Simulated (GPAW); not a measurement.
# 2H-TiI2 monolayer: work function by functional and basis, part 2 of 2

Wanted: work functions and dipole of 2H-TiI2 monolayer, with the cost of each level. Where a layer proves gapped, the work function hangs on where the smearing puts the Fermi level, and the band edges take its place.

GPAW 26.7.0; GPAW, PAW setups; layer in a repeated cell with vacuum, relaxation of atoms and in-plane cell (the session's first sound run).

So far, upper work function (eV): step 3 (plane waves, PBE) 3.38; step 4 (GPAW, PAW setups) 3.66; step 5 (revPBE) 3.28; step 6 (RPBE) 3.29.

## Step 7: Self-consistent run: xc = "LDA"

Level of this step: GPAW, PAW setups; slab in vacuum (GPAW).

The same geometry under LDA, to see how far the functional moves the levels against the vacuum.

Input file run.py:

```python
import json
import numpy as np
from ase import Atoms
from gpaw import GPAW, PW

slab = Atoms(
    ['I', 'Ti', 'I'],
    positions=[
        [-0.00000, 2.17401, 7.00000],
        [0.00000, -0.00000, 8.81434],
        [-0.00000, 2.17401, 10.62868]],
    cell=[[3.76548, 0.0, 0.0], [-1.88274, 3.261, 0.0], [0.0, 0.0, 17.6287]],
    pbc=[True, True, False])

slab.calc = GPAW(mode=PW(400), xc='LDA', kpts={'size': (9, 9, 1), 'gamma': True},
                 occupations={'name': 'fermi-dirac', 'width': 0.05}, nbands='160%',
                 convergence={'density': 1e-05}, maxiter=200,
                 poissonsolver={'dipolelayer': 'xy'},
                 symmetry={'tolerance': 1e-3}, txt='slab.txt')
result = {}
energy = slab.get_potential_energy()
fermi = slab.calc.get_fermi_level()
v = slab.calc.get_electrostatic_potential().mean((0, 1)) - fermi
n = slab.calc.get_pseudo_density().mean((0, 1))
L = slab.cell[2, 2]
z = np.arange(len(v)) * L / len(v)
low, high = slab.positions[:, 2].min(), slab.positions[:, 2].max()
below, above = np.interp([low - 4.8, high + 4.8], z, v)
slopes = [np.interp(x, z, np.gradient(v, z)) for x in (low - 4.8, high + 4.8)]
eps = np.array([[slab.calc.get_eigenvalues(k, s) for k in range(len(slab.calc.get_ibz_k_points()))]
                for s in range(slab.calc.get_number_of_spins())]) - fermi
top, bottom = eps[eps < 0].max(), eps[eps > 0].min()
dipole = slab.get_dipole_moment()[2]
print(f'energy {energy:.4f} eV, Fermi level {fermi:.4f} eV, dipole {dipole:.5f} e A')
print(f'potential 4.8 A off the faces, from the Fermi level: lower {below:.4f} eV, upper {above:.4f} eV')
print(f'slope of the potential there: lower {slopes[0]:.5f}, upper {slopes[1]:.5f} eV/A')
print(f'nearest levels on the mesh: {top:.4f} and {bottom:.4f} eV')
print('magnetic moment', round(slab.get_magnetic_moment(), 3))
result.update(energy=energy, fermi=fermi, dipole=dipole, below=below, above=above, slopes=slopes, edges=[top, bottom],
              z=z.tolist(), v=v.tolist(), n=n.tolist(), positions=slab.positions.tolist(),
              forces=slab.get_forces(apply_constraint=False).tolist(), moments=slab.get_magnetic_moments().tolist())
json.dump(result, open('result.json', 'w'))
```

The run is started by

```console
> OMP_NUM_THREADS=1 OPENBLAS_NUM_THREADS=1 python run.py
```

The program printed:

```text
energy -13.4544 eV, Fermi level 0.6050 eV, dipole -0.00010 e A
potential 4.8 A off the faces, from the Fermi level: lower 3.6381 eV, upper 3.6419 eV
slope of the potential there: lower -0.00026, upper 0.00026 eV/A
nearest levels on the mesh: -0.2877 and 0.4057 eV
magnetic moment 0.0
```

It took 16 s on 1 thread of AMD EPYC 9R14 (Zen 4), shared host; peak memory 0.18 GiB.

This step gave:

| Property | Result |
| --- | --- |
| dipole along the normal | -1.02e-4 e·Å |
| levels nearest the Fermi level on the mesh | -0.2877, 0.4057 eV from the Fermi level |
| upper work function | 3.642 eV |
| lower work function | 3.638 eV |
| upper ionisation energy | 3.930 eV |

The electrostatic potential energy of an electron (without an applied field's), less the Fermi level, planar mean by z:

z (Å), electrostatic potential energy of an electron (without an applied field's), less the Fermi level, planar mean (eV) and a bar from the least value:
```
      0.0        3.6 ##############################
      0.5        3.6 ##############################
      1.0        3.6 ##############################
      1.5        3.6 ##############################
      2.0        3.6 ##############################
      2.5        3.6 ##############################
      3.0        3.6 ##############################
      3.5        3.6 ##############################
      4.0        3.6 ##############################
      4.5        3.6 ##############################
      5.0        3.5 ##############################
      5.5        2.9 #############################
      6.0        0.3 ##########################
      6.5       -8.7 ##############
      7.0      -19.6 
      7.5       -9.7 #############
      8.0       -3.6 #####################
      8.5       -8.7 ##############
      9.0      -10.4 ############
      9.5       -4.1 ####################
     10.0       -6.9 ################
     10.5      -18.8 #
     11.0      -12.5 #########
     11.5       -1.1 ########################
     12.0        2.5 #############################
     12.5        3.4 ##############################
     13.0        3.6 ##############################
     13.5        3.6 ##############################
     14.0        3.6 ##############################
     14.5        3.6 ##############################
     15.0        3.6 ##############################
     15.5        3.6 ##############################
     16.0        3.6 ##############################
     16.5        3.6 ##############################
     17.0        3.6 ##############################
     17.5        3.6 ##############################
```

The highest filled level lies 0.288 eV under the Fermi level, so the ionisation energy from the upper face is 3.642 + 0.288 = 3.930 eV, against 3.675 eV in the base run.

## Step 8: Self-consistent run: xc = "vdW-DF2"

The same geometry under vdW-DF2, to see how far the functional moves the levels against the vacuum (the van der Waals functionals take revPBE setups).

Changes to run.py since step 7:

```diff
@@ -14,3 +14,3 @@
 
-slab.calc = GPAW(mode=PW(400), xc='LDA', kpts={'size': (9, 9, 1), 'gamma': True},
+slab.calc = GPAW(mode=PW(400), xc='vdW-DF2', kpts={'size': (9, 9, 1), 'gamma': True},
                  occupations={'name': 'fermi-dirac', 'width': 0.05}, nbands='160%',
```

The program printed:

```text
energy -261.6701 eV, Fermi level 0.5769 eV, dipole -0.00010 e A
potential 4.8 A off the faces, from the Fermi level: lower 3.8392 eV, upper 3.8430 eV
slope of the potential there: lower -0.00153, upper 0.00153 eV/A
nearest levels on the mesh: -0.2686 and 0.3444 eV
magnetic moment 0.0
```

Wall time 27 s (1 thread); peak memory 0.33 GiB.

This step gave:

| Item | Value |
| --- | --- |
| dipole along the normal | -1.03e-4 e·Å |
| levels nearest the Fermi level on the mesh | -0.2686, 0.3444 eV from the Fermi level |
| upper work function | 3.843 eV |
| lower work function | 3.839 eV |
| upper ionisation energy | 4.112 eV |

Electrostatic potential energy of an electron (without an applied field's), less the Fermi level, planar mean against z:

| z (Å) | electrostatic potential energy of an electron (without an applied field's), less the Fermi level, planar mean (eV) |
| --- | --- |
| 0.0 | 3.84 |
| 0.5 | 3.84 |
| 1.0 | 3.84 |
| 1.5 | 3.84 |
| 2.0 | 3.84 |
| 2.5 | 3.84 |
| 3.0 | 3.84 |
| 3.5 | 3.83 |
| 4.0 | 3.82 |
| 4.5 | 3.78 |
| 5.0 | 3.61 |
| 5.5 | 2.95 |
| 6.0 | 0.290 |
| 6.5 | -8.90 |
| 7.0 | -19.9 |
| 7.5 | -10.00 |
| 8.0 | -3.97 |
| 8.5 | -9.03 |
| 9.0 | -10.8 |
| 9.5 | -4.44 |
| 10.0 | -7.20 |
| 10.5 | -19.0 |
| 11.0 | -12.7 |
| 11.5 | -1.21 |
| 12.0 | 2.57 |
| 12.5 | 3.52 |
| 13.0 | 3.76 |
| 13.5 | 3.82 |
| 14.0 | 3.84 |
| 14.5 | 3.84 |
| 15.0 | 3.84 |
| 15.5 | 3.84 |
| 16.0 | 3.84 |
| 16.5 | 3.84 |
| 17.0 | 3.84 |
| 17.5 | 3.84 |

The highest filled level lies 0.269 eV under the Fermi level, so the ionisation energy from the upper face is 3.843 + 0.269 = 4.112 eV, against 3.675 eV in the base run.

## Step 9: Real-space grid: mode = "fd"

A real-space grid is a second complete basis, so it checks the plane-wave result.

Changes to run.py since step 8:

```diff
@@ -3,3 +3,3 @@
 from ase import Atoms
-from gpaw import GPAW, PW
+from gpaw import GPAW
 
@@ -14,3 +14,3 @@
 
-slab.calc = GPAW(mode=PW(400), xc='vdW-DF2', kpts={'size': (9, 9, 1), 'gamma': True},
+slab.calc = GPAW(mode='fd', h=0.18, xc='PBE', kpts={'size': (9, 9, 1), 'gamma': True},
                  occupations={'name': 'fermi-dirac', 'width': 0.05}, nbands='160%',
```

The program printed:

```text
energy -11.6892 eV, Fermi level -3.3866 eV, dipole -0.00026 e A
potential 4.8 A off the faces, from the Fermi level: lower 3.3846 eV, upper 3.3884 eV
slope of the potential there: lower -0.00022, upper 0.00022 eV/A
nearest levels on the mesh: -0.2889 and 0.3853 eV
magnetic moment 0.0
```

Elapsed: 56 s, on 1 thread; peak memory 0.46 GiB.

This step gave:

```
dipole along the normal                    : -2.57e-4 e·Å
levels nearest the Fermi level on the mesh : -0.2889, 0.3853 eV from the Fermi level
upper work function                        : 3.388 eV
lower work function                        : 3.385 eV
upper ionisation energy                    : 3.677 eV
```

The highest filled level lies 0.289 eV under the Fermi level, so the ionisation energy from the upper face is 3.388 + 0.289 = 3.677 eV, against 3.675 eV in the base run.

## Step 10: Atomic orbitals: mode = "lcao"

Atom-centred orbitals end a few angstrom from the surface, which tests how much the density's tail matters.

Changes to run.py since step 9:

```diff
@@ -14,4 +14,4 @@
 
-slab.calc = GPAW(mode='fd', h=0.18, xc='PBE', kpts={'size': (9, 9, 1), 'gamma': True},
-                 occupations={'name': 'fermi-dirac', 'width': 0.05}, nbands='160%',
+slab.calc = GPAW(mode='lcao', basis='dzp', h=0.18, xc='PBE', kpts={'size': (9, 9, 1), 'gamma': True},
+                 occupations={'name': 'fermi-dirac', 'width': 0.05}, nbands='120%',
                  convergence={'density': 1e-05}, maxiter=200,
```

The program printed:

```text
energy -10.9701 eV, Fermi level -3.0749 eV, dipole -0.00026 e A
potential 4.8 A off the faces, from the Fermi level: lower 3.0730 eV, upper 3.0768 eV
slope of the potential there: lower 0.00000, upper 0.00000 eV/A
nearest levels on the mesh: -0.3160 and 0.3861 eV
magnetic moment 0.0
```

Run time: 52 s. Hardware: 1 thread; peak memory 0.29 GiB.

Numbers from this step:

| Item | Value |
| --- | --- |
| levels nearest the Fermi level on the mesh | -0.3160, 0.3861 eV from the Fermi level |
| upper work function | 3.077 eV |
| lower work function | 3.073 eV |
| upper ionisation energy | 3.393 eV |

The highest filled level lies 0.316 eV under the Fermi level, so the ionisation energy from the upper face is 3.077 + 0.316 = 3.393 eV, against 3.675 eV in the base run.

## Step 11: Cost and result by level

Times are for 1 thread of AMD EPYC 9R14 (Zen 4), shared host. The series side by side:

| no. | run | upper ionisation energy (eV) | time | memory (GiB) |
| --- | --- | --- | --- | --- |
| 1 | pw | 3.675 | 21 s | 0.19 |
| 2 | optPBE vdW | 3.936 | 31 s | 0.33 |
| 3 | revPBE | 3.574 | 21 s | 0.19 |
| 4 | RPBE | 3.575 | 18 s | 0.19 |
| 5 | LDA | 3.930 | 16 s | 0.18 |
| 6 | vdW DF2 | 4.112 | 27 s | 0.33 |
| 7 | fd | 3.677 | 56 s | 0.46 |
| 8 | lcao | 3.393 | 52 s | 0.29 |

## Step 12: Side by side

Results and costs are gathered.

This step: comparison of work functions, dipole and cost (GPAW 26.7.0).

Ladder, by row:

| step | code | work function, upper (eV) | work function, lower (eV) | dipole (e Å) | wall time (s) | peak memory (GiB) | threads |
| --- | --- | --- | --- | --- | --- | --- | --- |
| pw | GPAW | 3.385 | 3.381 | -1.03e-4 | 21.49 | 0.19 | 1 |
| optPBE-vdW | GPAW | 3.656 | 3.652 | -1.03e-4 | 31.4 | 0.33 | 1 |
| revPBE | GPAW | 3.283 | 3.279 | -1.03e-4 | 21.19 | 0.19 | 1 |
| RPBE | GPAW | 3.285 | 3.281 | -1.03e-4 | 18.21 | 0.19 | 1 |
| LDA | GPAW | 3.642 | 3.638 | -1.02e-4 | 16.2 | 0.18 | 1 |
| vdW-DF2 | GPAW | 3.843 | 3.839 | -1.03e-4 | 27.18 | 0.33 | 1 |
| fd | GPAW | 3.388 | 3.385 | -2.57e-4 | 56 | 0.46 | 1 |
| lcao | GPAW | 3.077 | 3.073 | -2.57e-4 | 52.26 | 0.29 | 1 |

## Step 13: A changed run

One more run, with changed settings.

This step: GPAW, PAW setups; slab in vacuum (GPAW 26.7.0).

Changes to run.py since step 10:

```diff
@@ -3,3 +3,3 @@
 from ase import Atoms
-from gpaw import GPAW
+from gpaw import GPAW, PW
 
@@ -14,5 +14,5 @@
 
-slab.calc = GPAW(mode='lcao', basis='dzp', h=0.18, xc='PBE', kpts={'size': (9, 9, 1), 'gamma': True},
-                 occupations={'name': 'fermi-dirac', 'width': 0.05}, nbands='120%',
-                 convergence={'density': 1e-05}, maxiter=200,
+slab.calc = GPAW(mode=PW(400), xc='PBE', kpts={'size': (9, 9, 1), 'gamma': True},
+                 occupations={'name': 'fermi-dirac', 'width': 0.05}, nbands='160%',
+                 convergence={'density': 1e-05}, maxiter=6,
                  poissonsolver={'dipolelayer': 'xy'},
```

The program printed:

```text
gpaw.KohnShamConvergenceError
```

The job ended after 8.6 s (1 thread; peak memory 0.19 GiB).

No converged result was reached; the numbers in the log don't describe the system.

The fault put into the input: too few SCF iterations (maxiter = 6).

## Step 14: Outcome

| Property | Result |
| --- | --- |
| work function, both faces (Fermi level placed in the gap by the smearing) | 3.38 eV |
| ionisation energy from the upper face (highest filled level on the mesh) | 3.68 eV |
| electron affinity from the upper face (lowest empty Kohn-Sham level on the mesh) | 3.00 eV |
| dipole along the normal | -1.0e-4 e Å, near the numerical noise |

**Reading.** With plane waves and PBE the ionisation energy from the upper face is 3.68 eV and the Kohn-Sham electron affinity 3.00 eV. The levels nearest the Fermi level on the mesh lie 0.678 eV apart, so the slab is gapped there: the smearing puts the Fermi level inside the gap, and from either face the ionisation energy is the work function plus 0.29 eV. Both are Kohn-Sham levels on the mesh, and semilocal gaps are too small, so the affinity tends to come out too large and the ionisation energy too small. Work functions of a gapped slab move with the place of the Fermi level in the gap; over the runs without a planted fault the highest filled level on the mesh lies 3.39 (lcao) to 4.11 eV (vdW-DF2) under the upper vacuum level. With elements this heavy, spin-orbit coupling can move band edges by tenths of an eV. The layer's cell and atoms come from the relaxation; spin-orbit coupling and temperature are left out.

[Logs are printed without paths, hosts, clocks, repeated set-up lines and the standing remarks that a program may print on its own settings, such as how far it seeks lower states.]

[Hosts, paths, dates, database ids (printed as entryN), source tags and the programs' standing remarks are cut or masked in the printed files.]
